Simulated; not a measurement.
# MoSi2N4/MoSi2N4 (MoSi2N4 type multilayer): the gap up the ladder of methods

Wanted: a ladder of band gaps for MoSi2N4/MoSi2N4 (MoSi2N4 type multilayer), cheapest first.

Calculated with an electronic-structure code; density functionals, hybrids and G0W0, plane waves, PAW.

**1. Set-up**

The cell holds 14 atoms: 2 Mo, 8 N and 4 Si. Cell: a = 2.879 Å, b = 2.879 Å, c = 56.400 Å, α = 90.0°, β = 90.0°, γ = 120.0°. It derives from Mo1N4Si2. Regions: layer 1 (MoSi2N4), 7 atoms (1 Mo, 4 N and 2 Si); layer 2 (MoSi2N4), 7 atoms (1 Mo, 4 N and 2 Si). Vacuum lies along c.

As a file:

```xyz
14
Lattice="2.8792 0.0000 0.0000 -1.4396 2.4935 0.0000 0.0000 0.0000 56.4000" Properties=species:S:1:pos:R:3
Mo    0.0000    0.0000   23.3918
N     0.0000    1.6623   24.6243
N     0.0000    1.6623   22.1583
Si    0.0000    1.6623   26.3578
Si    0.0000    1.6623   20.4231
N     1.4396    0.8312   26.8584
N     1.4396    0.8312   19.9120
Mo    0.0000    0.0000   33.0082
N     1.4396    0.8312   34.2417
N     1.4396    0.8312   31.7757
Si    1.4396    0.8312   35.9769
Si    1.4396    0.8312   30.0422
N     0.0000    1.6623   36.4880
N     0.0000    1.6623   29.5416
```

The structure was relaxed with PBEsol-D3(BJ). At the settings of the band run the largest force is still 0.09 eV/Å. The runs that relaxed it are not among those shown. The Coulomb interaction is cut off across the vacuum.

**2. PBEsol on the 9×9×1 mesh**

The cheap functional maps the bands first; the places of the edges decide which points the dearer methods must see.

This step: DFT, PBEsol, plane waves, PAW; PAW set soft_1.

input.yaml

```yaml
crystal:
  lattice:
    - [2.8792076796, 0.0, 0.0]
    - [-1.4396038398, 2.4934669933, 0.0]
    - [0.0, 0.0, 56.4]
  atoms:
    - { symbol: Mo, position: [0.0, 0.0, 0.4147479576] }
    - { symbol: "N", position: [0.3333333333, 0.6666666667, 0.4366006737] }
    - { symbol: "N", position: [0.3333333333, 0.6666666667, 0.3928771717] }
    - { symbol: Si, position: [0.3333333333, 0.6666666667, 0.4673375125] }
    - { symbol: Si, position: [0.3333333333, 0.6666666667, 0.362112099] }
    - { symbol: "N", position: [0.6666666667, 0.3333333333, 0.476213252] }
    - { symbol: "N", position: [0.6666666667, 0.3333333333, 0.353048852] }
    - { symbol: Mo, position: [0.0, 0.0, 0.5852520424] }
    - { symbol: "N", position: [0.6666666667, 0.3333333333, 0.6071228283] }
    - { symbol: "N", position: [0.6666666667, 0.3333333333, 0.5633993263] }
    - { symbol: Si, position: [0.6666666667, 0.3333333333, 0.637887901] }
    - { symbol: Si, position: [0.6666666667, 0.3333333333, 0.5326624875] }
    - { symbol: "N", position: [0.3333333333, 0.6666666667, 0.646951148] }
    - { symbol: "N", position: [0.3333333333, 0.6666666667, 0.523786748] }
  periodic: [true, true, false]
kpoints:
  mp_grid: { grid: [9, 9, 1] }
  band_path:
    path:
      - [0, 0, 0]
      - [0.5, 0, 0]
      - [0.3333333333333, 0.3333333333333, 0]
      - [0, 0, 0]
    npoints: 10
hamiltonian:
  xc: pbesol
  pseudopotentials: { kind: paw, paw: { folder: soft_1 }, xc_functional: pbe }
scf:
  occupations: { method: fermi_dirac, width: 0.02 }
  n_extra_bands: 8
output:
  eigenvalues: true
  forces: true
  stress: true
  write_density: true
  write_potential: true
  elf: true
  volumetric_format: npy
```

Command:

```sh
$ dft run input.yaml --threads 2 --pin off --max-ram 92160MiB --backend cuda --events-out ev --progress --plain --runs-dir out --devices 1 --max-vram 13GiB
```

Numbers of over 12 decimals in the logs are rounded to 6 here.

The program printed:

```text
scf.n_extra_bands = 8 over 42 filled bands (N_el = 84.0): the run solves 50 bands
GPUs: using 1 of 1 available (devices: 1).
Engine: dft, x86_64-unknown-linux-gnu
Pseudopotentials: kind: paw
Pseudopotential: Mo, paw, valence charge 14, recommended cutoff 420 eV (normal), soft_1/Mo.paw
Pseudopotential: N, paw, valence charge 5, recommended cutoff 420 eV (normal), soft_1/N.paw
Pseudopotential: Si, paw, valence charge 4, recommended cutoff 420 eV (normal), soft_1/Si.paw
Functional definition: PBEsol
  exchange = pbesol_x
  correlation = pbesol_c
device memory: the entry about to start is reckoned to put 4.1 GiB on a device that reports 42.4 GiB free (of which the cap on the GPU budget leaves the run 13.0 GiB)
GPU FFT provider: cuFFT
GPU libraries: cuBLAS 13.8.2, cuFFT 12.4.0, cuSOLVER 12.3.4
Crystal: 14 atoms, lattice volume = 404.907 Å³
Basis set: ecut = 420 eV, 7917 PW (Γ), exchange–correlation on 40×40×768 points (8 copies of the dense FFT grid, shifted against one another)
Bands: 50, of which v1, the nominal top of the filled ones, is band 42 counted from 1 (41 counted from 0)
Symmetry: 12 space group operations
Space group: P-3m1 (ITA 164), of the structure as read, at distance tolerance 7.4e-5 Å
k-points: 12 of 81
Non-local potential: Mo, projectors of the file, l = 0: 3, l = 1: 2, l = 2: 2, l = 3: 1
Non-local potential: N, projectors of the file, l = 0: 2, l = 1: 2, l = 2: 1
Non-local potential: Si, projectors of the file, l = 0: 2, l = 1: 2, l = 2: 1
PAW form: soft (Blöchl's): semilocal exchange-correlation on the pseudo side does not see the compensation charge
PAW frozen core: Mo, regenerated for the run's functional, and the local potential with it (the file was generated under x = pbe(κ = 0.804, μ = 0.219515), c = pbe(β = 0.066725))
PAW frozen core: N, regenerated for the run's functional, and the local potential with it (the file was generated under x = pbe(κ = 0.804, μ = 0.219515), c = pbe(β = 0.066725))
PAW frozen core: Si, regenerated for the run's functional, and the local potential with it (the file was generated under x = pbe(κ = 0.804, μ = 0.219515), c = pbe(β = 0.066725))
PAW one-centre angular grid: Mo, 590 points (default); XC on 64 Gauss nodes
PAW one-centre angular grid: N, 110 points (default); XC on 64 Gauss nodes
PAW one-centre angular grid: Si, 110 points (default); XC on 64 Gauss nodes
Initial density: superposition of atomic densities (neutral atoms: chi_scale 0, normalization atom)
Initial wavefunctions: pseudopotential atomic-orbital guess
GPU buffer pool allocated for 153600 grid points (all kernels)
GPU transforms: local potential and band sums: pruned to the plane-wave sphere, on 20×20×384
Functional: x = pbesol(κ = 0.804, μ = 0.123457), c = pbesol(β = 0.046)
SCF iter   1: F=—  HF=-15342.235583 eV  |F-HF|=—  |Δ(HF+E_count)|=         —  Δρ=1.19e-1  dr2=6.72e1  ethr=3.10e-3  ⟨swp⟩=14.7  Hψ=4882  notcnv=0
preconditioner: auto → Resta (q_TF=auto, 2.099 Å⁻¹)  ε∞=2.4  [insulator: Δε(μ)=1.997 eV  Ē_g=13.030 eV  σ=0.020 eV  W_gap=1.00  n_scr=36 (ndim 8)  ℏωp=15.2 eV  f_vac=0.643  D(μ)=0.00/eV (n_scr^D=0)  ε∞_Penn≈2.4  vacuum switching on, ρ_ref=1.2e-2 e/Å³]
SCF iter   2: F=—  HF=-15327.437195 eV  |F-HF|=—  |Δ(HF+E_count)|=    1.48e1  Δρ=6.35e-2  dr2=2.30e1  ethr=3.10e-3  ⟨swp⟩=6.6  Hψ=2414  notcnv=0  defer=24
SCF iter   3: F=—  HF=-15324.277220 eV  |F-HF|=—  |Δ(HF+E_count)|=    3.16e0  Δρ=2.41e-2  dr2=2.16e0  ethr=3.10e-3  ⟨swp⟩=5.0  Hψ=1726  notcnv=0  defer=27
SCF iter   4: F=—  HF=-15323.848931 eV  |F-HF|=—  |Δ(HF+E_count)|=   4.28e-1  Δρ=1.01e-2  dr2=2.34e-1  ethr=2.57e-3  ⟨swp⟩=3.1  Hψ=927  notcnv=0  defer=29
SCF iter   5: F=—  HF=-15323.857513 eV  |F-HF|=—  |Δ(HF+E_count)|=   8.58e-3  Δρ=3.57e-3  dr2=7.54e-2  ethr=2.79e-4  ⟨swp⟩=3.5  Hψ=1411  notcnv=0  defer=29
SCF iter   6: F=—  HF=-15323.846300 eV  |F-HF|=—  |Δ(HF+E_count)|=   1.12e-2  Δρ=1.27e-3  dr2=1.34e-2  ethr=8.98e-5  ⟨swp⟩=4.5  Hψ=1243  notcnv=0  defer=29
SCF iter   7: F=—  HF=-15323.846474 eV  |F-HF|=—  |Δ(HF+E_count)|=   1.74e-4  Δρ=8.91e-4  dr2=1.03e-2  ethr=1.60e-5  ⟨swp⟩=4.8  Hψ=1644  notcnv=0  defer=29
SCF iter   8: F=—  HF=-15323.845526 eV  |F-HF|=—  |Δ(HF+E_count)|=   9.48e-4  Δρ=5.40e-4  dr2=2.91e-3  ethr=1.23e-5  ⟨swp⟩=2.0  Hψ=780  notcnv=0  defer=30
SCF iter   9: F=—  HF=-15323.845244 eV  |F-HF|=—  |Δ(HF+E_count)|=   2.82e-4  Δρ=1.05e-4  dr2=8.98e-5  ethr=3.46e-6  ⟨swp⟩=3.2  Hψ=1190  notcnv=0  defer=30
SCF iter  10: F=—  HF=-15323.845412 eV  |F-HF|=—  |Δ(HF+E_count)|=   1.68e-4  Δρ=3.73e-5  dr2=7.25e-6  ethr=1.07e-7  ⟨swp⟩=3.2  Hψ=1402  notcnv=0  defer=30
SCF iter  11: F=—  HF=-15323.845411 eV  |F-HF|=—  |Δ(HF+E_count)|=   1.02e-6  Δρ=1.06e-5  dr2=2.98e-7  ethr=8.63e-9  ⟨swp⟩=3.5  Hψ=1327  notcnv=0  defer=30
SCF iter  12: F=—  HF=-15323.845411 eV  |F-HF|=—  |Δ(HF+E_count)|=   4.98e-8  Δρ=4.97e-6  dr2=1.18e-7  ethr=1.19e-10  ⟨swp⟩=32.8  Hψ=8850  notcnv=0
SCF iter  13: F=-15323.845411 eV  HF=-15323.845411 eV  |F-HF|=9.31e-9  |Δ(HF+E_count)|=  2.46e-10  Δρ=1.66e-6  dr2=1.46e-8  ethr=1.19e-10  ⟨swp⟩=15.2  Hψ=7103  notcnv=0
SCF 1 converged in 13 iterations: F = -15323.845411 eV  dr2 = 1.46e-8
[...]
device memory: the entry about to start is reckoned to put 2.9 GiB on a device that reports 43.2 GiB free (of which the cap on the GPU budget leaves the run 13.0 GiB)
NSCF: frozen V_eff on 31 k-points
WARN: The output density's exchange-correlation potential varies sharply where the density is thin. Do not read a vacuum level from v_tot or v_xc, or from such a field of the output density. On a cell that repeats whose density bears no net charge and no dipole along the vacuum's axis use v_es (v_loc + v_h of the components); under efield.dipole_correction with no amplitude use v_es + v_field, which holds any externa [...]
SCF converged after 13 iterations
Free energy (F): -15323.845411 eV
Harris-Foulkes:  -15323.845411 eV  (|F-HF|=9.31e-9)
Internal energy: -15323.845411 eV  (E = F + TS)
E sigma→0 (E₀):  -15323.845411 eV
Fermi energy:    -4.495688 eV
--- Per-component energies (eV) ---
  E_band       = -1638.547848
  E_kinetic    = 2076.996159
  E_local      = -714184.207036  (includes V_loc(G=0)·N_el)
  E_nonlocal   = 663.064048
  E_hartree    = 355770.658292
  E_xc         = -1056.811359
  E_vxc        = -1244.743878  (∫ρ·V_xc dr)
  E_paw        = -9286.340071  (= ΣΔE_a)
  E_vpaw       = -490.960898  (= ΣTr[D̂ρ^β])
  E_aug_tail   = 0.006970  (compensation charges beyond the density's cutoff)
  E_ewald      = 350692.017953
  E_core_change = 0.769633  (= ΣΔE_core)
  E_smearing   = -0.000000  (= −TS)
  E_closure    = -0.000000  (closes the sum)
  Σ components = -15323.845411   (vs F -15323.845411, Δ=0.00e0)
--- Forces (eV/Å), atoms counted from 1 ---
  atom   1  Mo    -0.00000000    -0.00000000    -0.03270740
  atom   2  N     -0.00000000    -0.00000000     0.00678013
  atom   3  N      0.00000000    -0.00000000    -0.02240145
  atom   4  Si    -0.00000000    -0.00000000     0.00217252
  atom   5  Si     0.00000000    -0.00000000    -0.08977726
  atom   6  N      0.00000000     0.00000000     0.00458110
  atom   7  N      0.00000000     0.00000000    -0.03790289
  atom   8  Mo    -0.00000000     0.00000000     0.03270740
  atom   9  N      0.00000000     0.00000000     0.02240145
  atom  10  N     -0.00000000     0.00000000    -0.00678013
  atom  11  Si     0.00000000     0.00000000     0.08977726
  atom  12  Si     0.00000000     0.00000000    -0.00217252
  atom  13  N     -0.00000000    -0.00000000     0.03790289
  atom  14  N     -0.00000000    -0.00000000    -0.00458110
  max |Σ_I F_I| component: 1.85e-17 eV/Å
--- 2D stress c σ (N/m, compression-positive) ---
        7.361707       0.000000       0.000000
        0.000000       7.361707       0.000000
        0.000000       0.000000       0.000000
  P = ½ c Tr σ = 7.3617 N/m
--- Band table (eV; the first three rows and the last of 12) ---
  k-point 0: bands = [... 38 lower, -8.0099, -7.3560, -5.4429, -5.3201, -2.5563, -2.5563, -2.5551, -2.5551, ... 4 higher]
  k-point 1: bands = [... 38 lower, -7.6917, -7.3252, -5.6940, -5.6415, -2.7530, -2.6720, -2.6004, -2.6000, ... 4 higher]
  k-point 2: bands = [... 38 lower, -7.8482, -7.4478, -6.4365, -6.4153, -2.6822, -2.6594, -2.6574, -2.5769, ... 4 higher]
  k-point 11: bands = [... 38 lower, -7.7392, -7.7392, -5.7866, -5.7866, -3.6435, -3.6435, -1.2086, -1.2086, ... 4 higher]
```

The job ended after 11 s (1 × NVIDIA H100 80GB HBM3 (shared by 6 runs) with 2 threads of AMD EPYC 7R13 (Zen 3), shared host; peak memory 1.1 GiB).

Reading the cycles: dr2 is the Hartree energy of the density residual (eV), the measure of convergence; HF is the Harris–Foulkes estimate of the energy, which meets the free energy F at convergence.

This step gave:

```
filled bands                    : 42
gap                             : 1.677 eV
valence top at                  : Γ
conduction bottom at            : K
least direct gap                : 2.143 eV
cell height                     : 56.40 Å
thickness between outer atoms   : 16.58 Å
ionisation potential (top face) : 5.320 eV
electron affinity (top face)    : 3.643 eV
```

The gap is indirect, with the least direct gap 0.47 eV higher.

**3. PBEsol+SOC on the 9×9×1 mesh**

Spin-orbit coupling can split or shift the edges; a non-collinear run measures by how much.

This step: DFT, PBEsol with spin-orbit coupling, plane waves, PAW; PAW set soft_1.

Edit input.yaml of step 2 so:

```diff
@@ -24,14 +24,13 @@
   band_path:
-    path:
-      - [0, 0, 0]
-      - [0.5, 0, 0]
-      - [0.3333333333333, 0.3333333333333, 0]
-      - [0, 0, 0]
-    npoints: 10
+    path: [[0.0, 0.0, 0.0], [0.5, 0.0, 0.0], [0.3333333333, 0.3333333333, 0.0]]
+    npoints: 1
 hamiltonian:
   xc: pbesol
-  pseudopotentials: { kind: paw, paw: { folder: soft_1 }, xc_functional: pbe }
+  pseudopotentials: { kind: paw_fr, paw: { folder: soft_1 }, xc_functional: pbe }
 scf:
-  occupations: { method: fermi_dirac, width: 0.02 }
-  n_extra_bands: 8
+  occupations: { method: fixed }
+  n_extra_bands: 16
+magnetization:
+  noncollinear: true
+  spin_orbit: true
 output:
@@ -40,5 +39 @@
   stress: true
-  write_density: true
-  write_potential: true
-  elf: true
-  volumetric_format: npy
```

The program printed:

```text
[...]
GPUs: using 1 of 1 available (devices: 1).
[...]
non-collinear run that drives no moment, with spin-orbit: no starting moment large enough to seed its density (crystal.atoms[].spin), no starting occupations that ask for one, no magnetisation constraint and no magnetic field, so the semilocal B_xc is pinned to zero
[...]
GPU FFT provider: cuFFT
GPU libraries: cuBLAS 13.8.2, cuFFT 12.4.0, cuSOLVER 12.3.4
Crystal: 14 atoms, lattice volume = 404.907 Å³
Basis set: ecut = 420 eV, 7917 PW (Γ), exchange–correlation on 40×40×768 points (8 copies of the dense FFT grid, shifted against one another)
Bands: 100, of which v1, the nominal top of the filled ones, is band 84 counted from 1 (83 counted from 0)
Symmetry: 12 space group operations + 12 with time reversal
[...]
k-points: 12 of 81
[...]
atom  10  N     -0.00000000     0.00000000    -0.00680008
  atom  11  Si    -0.00000000     0.00000000     0.08948073
  atom  12  Si     0.00000000     0.00000000    -0.00187762
  atom  13  N      0.00000000    -0.00000000     0.03782675
  atom  14  N     -0.00000000    -0.00000000    -0.00457565
  max |Σ_I F_I| component: 4.63e-17 eV/Å
--- 2D stress c σ (N/m, compression-positive) ---
        7.350791       0.000000       0.000000
        0.000000       7.350791       0.000000
        0.000000       0.000000       0.000000
  P = ½ c Tr σ = 7.3508 N/m
--- Band table (eV; the first three rows and the last of 12) ---
  k-point 0: bands = [... 80 lower, -5.4427, -5.4427, -5.3201, -5.3201, -2.6052, -2.6052, -2.6041, -2.6041, ... 12 higher]
  k-point 1: bands = [... 80 lower, -5.6936, -5.6936, -5.6412, -5.6412, -2.7674, -2.7674, -2.6959, -2.6959, ... 12 higher]
  k-point 2: bands = [... 80 lower, -6.4355, -6.4355, -6.4144, -6.4144, -2.7166, -2.7166, -2.6787, -2.6787, ... 12 higher]
  k-point 11: bands = [... 80 lower, -5.8502, -5.8502, -5.7216, -5.7216, -3.6459, -3.6459, -3.6432, -3.6432, ... 12 higher]
[key lines of the parts left out:]
SCF converged after 12 iterations
Magnetization: |M| = 0.0000 μB,  M = (+0.0000, +0.0000, +0.0000) μB
Free energy (F): -15326.148115 eV
Fermi energy:    -5.320058 eV
```

Elapsed: 14 s, on 1 × NVIDIA H100 80GB HBM3 (shared by 6 runs) with 2 threads; peak memory 1.1 GiB.

This step gave:

- gap: 1.674 eV
- valence top at: Γ
- conduction bottom at: K
- least direct gap: 2.076 eV
- cell height: 56.40 Å
- thickness between outer atoms: 16.58 Å
- ionisation potential (top face): 5.320 eV
- electron affinity (top face): 3.646 eV

The gap is that of PBEsol.

[end of part 1 of 2]

[Paths, hosts, dates, memory and timing lines, banners, echoed tables and standing remarks are left out of the program output.]

[Logs are printed without paths, hosts, clocks, repeated set-up lines and the standing remarks that a program may print on its own settings, such as how far it seeks lower states.]

[Runs of the session that timed out or met a known fault of the program may be left out.]

[Cells called generated may have been cut or substituted from an entry of the Crystallography Open Database or the Materials Project.]

[Hosts, paths, dates, database ids (printed as entryN), source tags and the programs' standing remarks are cut or masked in the printed files.]
